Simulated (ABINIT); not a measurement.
Computed results, one entry a study.

```cif
data_sn2tese
_symmetry_space_group_name_H-M 'P4mm'
_symmetry_Int_Tables_number 99
_cell_length_a 4.3176
_cell_length_b 4.3176
_cell_length_c 11.2796
_cell_angle_alpha 90.000
_cell_angle_beta 90.000
_cell_angle_gamma 90.000
_cell_volume 210.27
loop_
_atom_site_label
_atom_site_type_symbol
_atom_site_symmetry_multiplicity
_atom_site_Wyckoff_symbol
_atom_site_fract_x
_atom_site_fract_y
_atom_site_fract_z
_atom_site_occupancy
Sn1 Sn 1 b 0.50000 0.50000 0.38033 1
Sn2 Sn 1 a 0.00000 0.00000 0.60958 1
Te1 Te 1 b 0.50000 0.50000 0.63552 1
Se1 Se 1 a 0.00000 0.00000 0.37458 1
_calc_subject 'Sn2TeSe (P4mm): from the cell to the phonon bands'
_calc_method 'DFT LDA, scalar-relativistic, plane waves, HGH norm-conserving pseudopotentials'
_calc_program 'ABINIT 10.8.3'
_calc_settings_of_one_run 'cutoff 20 Ha, 6×6×2 k-mesh, nonlocal form spherical harmonics, fixed occupations, tolvrs 1.00e-10, 2×2×1 q-mesh'
_calc_notes 'The structure was built from a prototype and need not be the compound’s stable phase. The program’s warnings: Pseudopotential file pspxc: 1, not equal TO input ixc: 7 
 and ASR/=0 not allowed with q/=0 => ASR reset to 0 locally 
. The field response is not converged in its k mesh. ε∞, the Born charges and what follows from them are probably not converged in the k mesh. The most unstable solved mode lies at the zone centre, but modes at other wavevectors are imaginary too, so the distortion may enlarge the cell. These are harmonic frequencies at zero temperature: anharmonic shifts and linewidths and thermal expansion are left out. Spin-orbit coupling is left out, which can matter for the heavy elements here. The HGH files keep few electrons and have no core correction, which is cheap but rough for Sn. The q mesh stands for a supercell only 8.6 Å across, so branches between the solved wavevectors are rough.'
_calc_space_group_after_relaxation 'P4mm'
_calc_volume_per_atom '52.6 Å³'
_calc_highest_optical_zone_centre_mode_no_lo_to_term '187.9 cm⁻¹'
_calc_lowest_optical_zone_centre_mode '-48.4 cm⁻¹'
_calc_highest_mode_moved_by_the_lo_to_term_probably_not_converged_in_the_k_mesh '188.8 cm⁻¹'
_calc_mean_high_frequency_dielectric_constant_probably_not_converged_in_the_k_mesh '16.0'
_calc_largest_born_charge_in_size_third_of_the_trace_probably_not_converged_in_the_k_mesh '5.03 e'
_calc_q_mesh '2×2×1'
_calc_lowest_mode_on_the_q_mesh_acoustic_ones_at_the_zone_centre_apart '-48.4 cm⁻¹'
_calc_imaginary_modes_on_the_q_mesh 'yes'
```

Wall times in the study that this comes from, which may hold more runs than are used here (ABINIT, LDA, Sn2TeSe, 4 atoms), on shared hosts:

| run | k-mesh | cutoff | q-mesh | hardware | wall time |
| --- | --- | --- | --- | --- | --- |
| single point | 4×4×2 | 20 Ha | – | 4 MPI ranks of Arm Neoverse V2 | 13 s |
| relax cell and atoms | 4×4×2 | 21 Ha | – | 4 MPI ranks of Arm Neoverse V2 | 3.8 min |
| relax cell and atoms | 6×6×2 | 26 Ha | – | 4 MPI ranks of Arm Neoverse V2 | 7 min |
| single point | 6×6×2 | 20 Ha | – | 4 MPI ranks of Arm Neoverse V2 | 20 s |
| non-self-consistent bands | 6×6×2 | 20 Ha | – | 4 MPI ranks of Arm Neoverse V2 | 9.9 s |
| zone-centre linear response | 6×6×2 | 20 Ha | – | 4 MPI ranks of Arm Neoverse V2 | 5.2 min |
| phonons by linear response | 6×6×2 | 20 Ha | 2×2×1 | 4 MPI ranks of Arm Neoverse V2 | 14 min |
| phonon dispersion | 6×6×2 | 20 Ha | 2×2×1 | 1 thread of Arm Neoverse V2 | 1.8 s |
| phonon density of states | 6×6×2 | 20 Ha | 2×2×1 | 1 thread of Arm Neoverse V2 | 6.2 s |
| zone-centre analysis | 6×6×2 | 20 Ha | – | 1 thread of Arm Neoverse V2 | 0.5 s |

Each time is that of one step. Some steps read the files of earlier runs, which need not all be listed here.

[Host names and launcher messages were left out of these logs when they were recorded.]

[Logs are printed without paths, hosts, clocks, repeated set-up lines and the standing remarks that a program may print on its own settings, such as how far it seeks lower states.]

[Hosts, paths, dates, database ids (printed as entryN), source tags and the programs' standing remarks are cut or masked in the printed files.]
